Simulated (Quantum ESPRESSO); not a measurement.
# Ag3SF (invented, antiperovskite type): band edges, effective masses and transport, part 4 of 7

Aim: where do the bands of Ag3SF (invented, antiperovskite type) have their extrema, how heavy are electrons and holes, and what Seebeck coefficient follows?

Quantum ESPRESSO 7.5; DFT PBEsol, scalar-relativistic, plane waves, GBRV ultrasoft pseudopotentials.

So far, gap on the ground-state mesh (eV): step 3 (relaxing the structure) 1.63. The relaxed cell has a = 4.643 Å (conventional setting).

## 5. Band mesh and path

Transport needs the bands over the whole zone. They are solved at fixed density on 12×12×12 points, with empty bands.

File nscf.in:

```
&control
  verbosity = 'high'
   calculation = 'nscf'
   prefix = 'x'
   outdir = './tmp'
   pseudo_dir = './pseudo'
/
&system
  nbnd = 46
   ibrav = 0
   nat = 5
   ntyp = 3
   ecutwfc = 45.0
   ecutrho = 270.0
   occupations = 'smearing'
   smearing = 'mv'
   degauss = 0.02
/
&electrons
  diago_full_acc = .true.
  diago_thr_init = 1.0d-9
   conv_thr = 1.0d-12
   mixing_beta = 0.7
   electron_maxstep = 100
/
ATOMIC_SPECIES
 F      18.9984  F.upf
 S      32.0600  S.upf
 Ag    107.8682  Ag.upf
CELL_PARAMETERS angstrom
     4.643419268    0.000000000    0.000000000
     0.000000000    4.643419268    0.000000000
     0.000000000    0.000000000    4.643419268
ATOMIC_POSITIONS crystal
 F      0.000000000   0.000000000   0.000000000
 S      0.500000000   0.500000000   0.500000000
 Ag     0.500000000   0.500000000   0.000000000
 Ag     0.500000000   0.000000000   0.500000000
 Ag     0.000000000   0.500000000   0.500000000
K_POINTS automatic
 12 12 12 0 0 0
```

On the command line:

```console
> OMP_NUM_THREADS=1 mpirun -n 4 pw.x -nk 4 -in nscf.in > nscf.out
```

Output:

```text
[banner, memory and clock lines left out]
Program PWSCF v.7.5

     Atomic positions and unit cell read from directory:
     ./tmp/x.save/

     Message from routine setup:
     using ibrav=0 with symmetry is DISCOURAGED, use correct ibrav instead

     G-vector sticks info

     bravais-lattice index     =            0
     lattice parameter (alat)  =       8.7748  a.u.
     unit-cell volume          =     675.6321 (a.u.)^3
     number of atoms/cell      =            5
     number of atomic types    =            3
     number of electrons       =        70.00
     number of Kohn-Sham states=           46
     kinetic-energy cutoff     =      45.0000  Ry
     charge density cutoff     =     270.0000  Ry
     Exchange-correlation= SLA  PW   PSX  PSC
                           (   1   4  10   8   0   0   0)

     celldm(1)=   8.774791  celldm(2)=   0.000000  celldm(3)=   0.000000
     celldm(4)=   0.000000  celldm(5)=   0.000000  celldm(6)=   0.000000

     crystal axes: (cart. coord. in units of alat)
               a(1) = (   1.000000   0.000000   0.000000 )
               a(2) = (   0.000000   1.000000   0.000000 )
               a(3) = (   0.000000   0.000000   1.000000 )

     reciprocal axes: (cart. coord. in units 2 pi/alat)
               b(1) = (  1.000000  0.000000  0.000000 )
               b(2) = (  0.000000  1.000000  0.000000 )
               b(3) = (  0.000000  0.000000  1.000000 )

     PseudoPot. # 1 for F  read from file:
     ./pseudo/F.upf
     Pseudo is Ultrasoft, Zval =  7.0
     Using radial grid of  799 points,  4 beta functions with:
                l(1) =   0
                l(2) =   0
                l(3) =   1
                l(4) =   1
     Q(r) pseudized with  8 coefficients,  rinner =    0.950   0.950   0.950

     PseudoPot. # 2 for S  read from file:
     ./pseudo/S.upf
     Pseudo is Ultrasoft + core correction, Zval =  6.0
     Using radial grid of  907 points,  6 beta functions with:
                l(1) =   0
                l(2) =   0
                l(3) =   1
                l(4) =   1
                l(5) =   2
                l(6) =   2
     Q(r) pseudized with  8 coefficients,  rinner =    1.300   1.300   1.300
                                                       1.300   1.300

     PseudoPot. # 3 for Ag read from file:
     ./pseudo/Ag.upf
     Pseudo is Ultrasoft + core correction, Zval = 19.0
     Using radial grid of  887 points,  6 beta functions with:
                l(1) =   0
                l(2) =   0
                l(3) =   1
                l(4) =   1
                l(5) =   2
                l(6) =   2
     Q(r) pseudized with  6 coefficients,  rinner =    1.300   1.300   1.300
                                                       1.300   1.300

     atomic species   valence    mass     pseudopotential
     F                 7.00    18.99840     F ( 1.00)
     S                 6.00    32.06000     S ( 1.00)
     Ag               19.00   107.86820     Ag( 1.00)

     48 Sym. Ops., with inversion, found

   Cartesian axes

     site n.     atom                  positions (alat units)
         1        F      tau(   1) = (   0.0000000   0.0000000   0.0000000  )
         2        S      tau(   2) = (   0.5000000   0.5000000   0.5000000  )
         3        Ag     tau(   3) = (   0.5000000   0.5000000   0.0000000  )
         4        Ag     tau(   4) = (   0.5000000   0.0000000   0.5000000  )
         5        Ag     tau(   5) = (   0.0000000   0.5000000   0.5000000  )

   Crystallographic axes

     site n.     atom                  positions (cryst. coord.)
         1        F      tau(   1) = (  0.0000000  0.0000000  0.0000000  )
         2        S      tau(   2) = (  0.5000000  0.5000000  0.5000000  )
         3        Ag     tau(   3) = (  0.5000000  0.5000000  0.0000000  )
         4        Ag     tau(   4) = (  0.5000000  0.0000000  0.5000000  )
         5        Ag     tau(   5) = (  0.0000000  0.5000000  0.5000000  )

     number of k points=    84  Marzari-Vanderbilt smearing, width (Ry)=  0.0200
                       cart. coord. in units 2pi/alat
        k(    1) = (   0.0000000   0.0000000   0.0000000), wk =   0.0011574
        k(    2) = (   0.0000000   0.0000000   0.0833333), wk =   0.0069444
        k(    3) = (   0.0000000   0.0000000   0.1666667), wk =   0.0069444
        k(    4) = (   0.0000000   0.0000000   0.2500000), wk =   0.0069444
        k(    5) = (   0.0000000   0.0000000   0.3333333), wk =   0.0069444
        k(    6) = (   0.0000000   0.0000000   0.4166667), wk =   0.0069444
        [...]

                       cryst. coord.
        k(    1) = (   0.0000000   0.0000000   0.0000000), wk =   0.0011574
        k(    2) = (   0.0000000   0.0000000   0.0833333), wk =   0.0069444
        k(    3) = (   0.0000000   0.0000000   0.1666667), wk =   0.0069444
        k(    4) = (   0.0000000   0.0000000   0.2500000), wk =   0.0069444
        k(    5) = (   0.0000000   0.0000000   0.3333333), wk =   0.0069444
        k(    6) = (   0.0000000   0.0000000   0.4166667), wk =   0.0069444
        [...]

     Dense  grid:    50685 G-vectors     FFT dimensions: (  45,  45,  45)

     Smooth grid:    27609 G-vectors     FFT dimensions: (  40,  40,  40)

     Dynamical RAM for                 wfc:       2.42 MB

     Dynamical RAM for     wfc (w. buffer):       2.42 MB

     Dynamical RAM for           str. fact:       2.32 MB

     Dynamical RAM for           local pot:       0.00 MB

     Dynamical RAM for          nlocal pot:       4.20 MB

     Dynamical RAM for                qrad:       3.96 MB

     Dynamical RAM for          rho,v,vnew:       4.41 MB

     Dynamical RAM for           G-vectors:       3.11 MB

     Dynamical RAM for          h,s,v(r/c):       0.39 MB

     Dynamical RAM for          <psi|beta>:       0.06 MB

     Dynamical RAM for                 psi:       4.83 MB

     Dynamical RAM for                hpsi:       4.83 MB

     Dynamical RAM for                spsi:       4.83 MB

     Dynamical RAM for      wfcinit/wfcrot:       4.88 MB

     Dynamical RAM for           addusdens:      37.12 MB

     The potential is recalculated from file :
     ./tmp/x.save/charge-density

     Starting wfcs are   47 randomized atomic wfcs

     Band Structure Calculation
     Davidson diagonalization with overlap

     Computing kpt #:     1  of    21 on this pool

     Computing kpt #:     2  of    21 on this pool

     Computing kpt #:     3  of    21 on this pool

     Computing kpt #:     4  of    21 on this pool

     Computing kpt #:     5  of    21 on this pool

     Computing kpt #:     6  of    21 on this pool

     Computing kpt #:     7  of    21 on this pool

     Computing kpt #:     8  of    21 on this pool

     Computing kpt #:     9  of    21 on this pool

     Computing kpt #:    10  of    21 on this pool

     Computing kpt #:    11  of    21 on this pool

     Computing kpt #:    12  of    21 on this pool

     Computing kpt #:    13  of    21 on this pool

     Computing kpt #:    14  of    21 on this pool

     Computing kpt #:    15  of    21 on this pool

     Computing kpt #:    16  of    21 on this pool

     Computing kpt #:    17  of    21 on this pool

     Computing kpt #:    18  of    21 on this pool

     Computing kpt #:    19  of    21 on this pool

     Computing kpt #:    20  of    21 on this pool

     Computing kpt #:    21  of    21 on this pool

     ethr =  1.00E-09,  avg # of iterations = 31.8

     End of band structure calculation

          k = 0.0000 0.0000 0.0000 (  3407 PWs)   bands (ev):

   -82.5468 -82.5443 -82.5443 -46.2637 -46.2637 -46.2637 -45.9789 -45.9789
   -45.9789 -45.9766 -45.9766 -45.9766 -10.9273  -6.2963   3.8470   3.8470
     3.8470   4.3383   4.3383   4.3383   4.5146   4.5146   4.7661   4.7661
     5.0517   5.4166   5.4166   5.4166   5.6761   5.6761   5.6761   5.8580
     7.3088   7.3088   7.3088   9.7714  11.8813  11.8813  15.9186  15.9186
    15.9186  18.1026  18.1026  18.1026  19.5420  19.5420

          k = 0.0000 0.0000 0.0833 (  3435 PWs)   bands (ev):

   -82.5468 -82.5443 -82.5443 -46.2638 -46.2637 -46.2637 -45.9791 -45.9790
   -45.9790 -45.9768 -45.9767 -45.9767 -10.9270  -6.2750   3.7360   3.7806
     3.7806   3.8507   4.3711   4.3711   4.5156   4.7668   4.7841   4.9544
     5.1310   5.4121   5.4143   5.4143   5.6761   5.7296   5.7296   5.8444
     7.3102   7.3196   7.3196   9.8884  11.8978  11.9132  15.8927  15.8927
    15.9188  17.7944  17.7946  17.7946  19.5469  19.9255

          k = 0.0000 0.0000 0.1667 (  3451 PWs)   bands (ev):

   -82.5467 -82.5444 -82.5443 -46.2639 -46.2637 -46.2637 -45.9793 -45.9789
   -45.9789 -45.9769 -45.9769 -45.9768 -10.9261  -6.2156   3.0408   3.6391
     3.6391   3.8609   4.4250   4.4250   4.5181   4.7607   4.8360   5.0478
     5.3998   5.4034   5.4034   5.5141   5.6761   5.8047   5.8786   5.8786
     7.3135   7.3483   7.3483  10.1648  11.9456  12.0555  15.8040  15.8040
    15.9458  17.1568  17.2894  17.2894  19.5608  20.6708

          k = 0.0000 0.0000 0.2500 (  3459 PWs)   bands (ev):

   -82.5465 -82.5446 -82.5443 -46.2639 -46.2637 -46.2637 -45.9794 -45.9788
   -45.9788 -45.9772 -45.9772 -45.9768 -10.9249  -6.1312   2.4087   3.4912
     3.4912   3.8751   4.4625   4.4625   4.5213   4.7384   4.9159   5.1129
     5.3827   5.3851   5.3851   5.6762   5.7418   5.8008   6.0819   6.0819
     7.3163   7.3858   7.3858  10.4127  12.0190  12.4036  15.6310  15.6310
    16.0745  16.5004  16.8916  16.8916  19.5809  21.4963

     [... levels at further points cut ...]
          k =-0.5000-0.5000-0.5000 (  3448 PWs)   bands (ev):

   -82.5451 -82.5451 -82.5451 -46.2879 -46.2518 -46.2518 -45.9876 -45.9876
   -45.9876 -45.9689 -45.9689 -45.9689 -10.9180  -5.1388   0.9886   0.9886
     0.9886   4.7557   4.7557   4.7557   4.7749   4.7749   4.7749   4.8283
     5.5760   5.5760   5.7221   5.7221   5.7221   6.9000   6.9000   6.9000
     8.1135   8.1135   8.1135  11.4747  11.4747  11.4747  15.9645  15.9645
    15.9645  16.9818  17.2399  17.2399  18.4252  20.1764

     the Fermi energy is     9.2514 ev
     (compare with:     9.2201 eV, computed in scf)

     XML data file, pseudopotentials, collected wavefunctions
```

Run time: 38 s. Hardware: 4 MPI ranks of Arm Neoverse V1, shared host; peak memory 0.09 GiB.

Numbers from this step:

- gap on the band mesh: 1.626 eV

[end of part 4 of 7]

[Launcher and loader lines and one remark on files are left out of these logs.]

[Logs are printed without paths, hosts, clocks, repeated set-up lines and the standing remarks that a program may print on its own settings, such as how far it seeks lower states.]

[Hosts, paths, dates, database ids (printed as entryN), source tags and the programs' standing remarks are cut or masked in the printed files.]
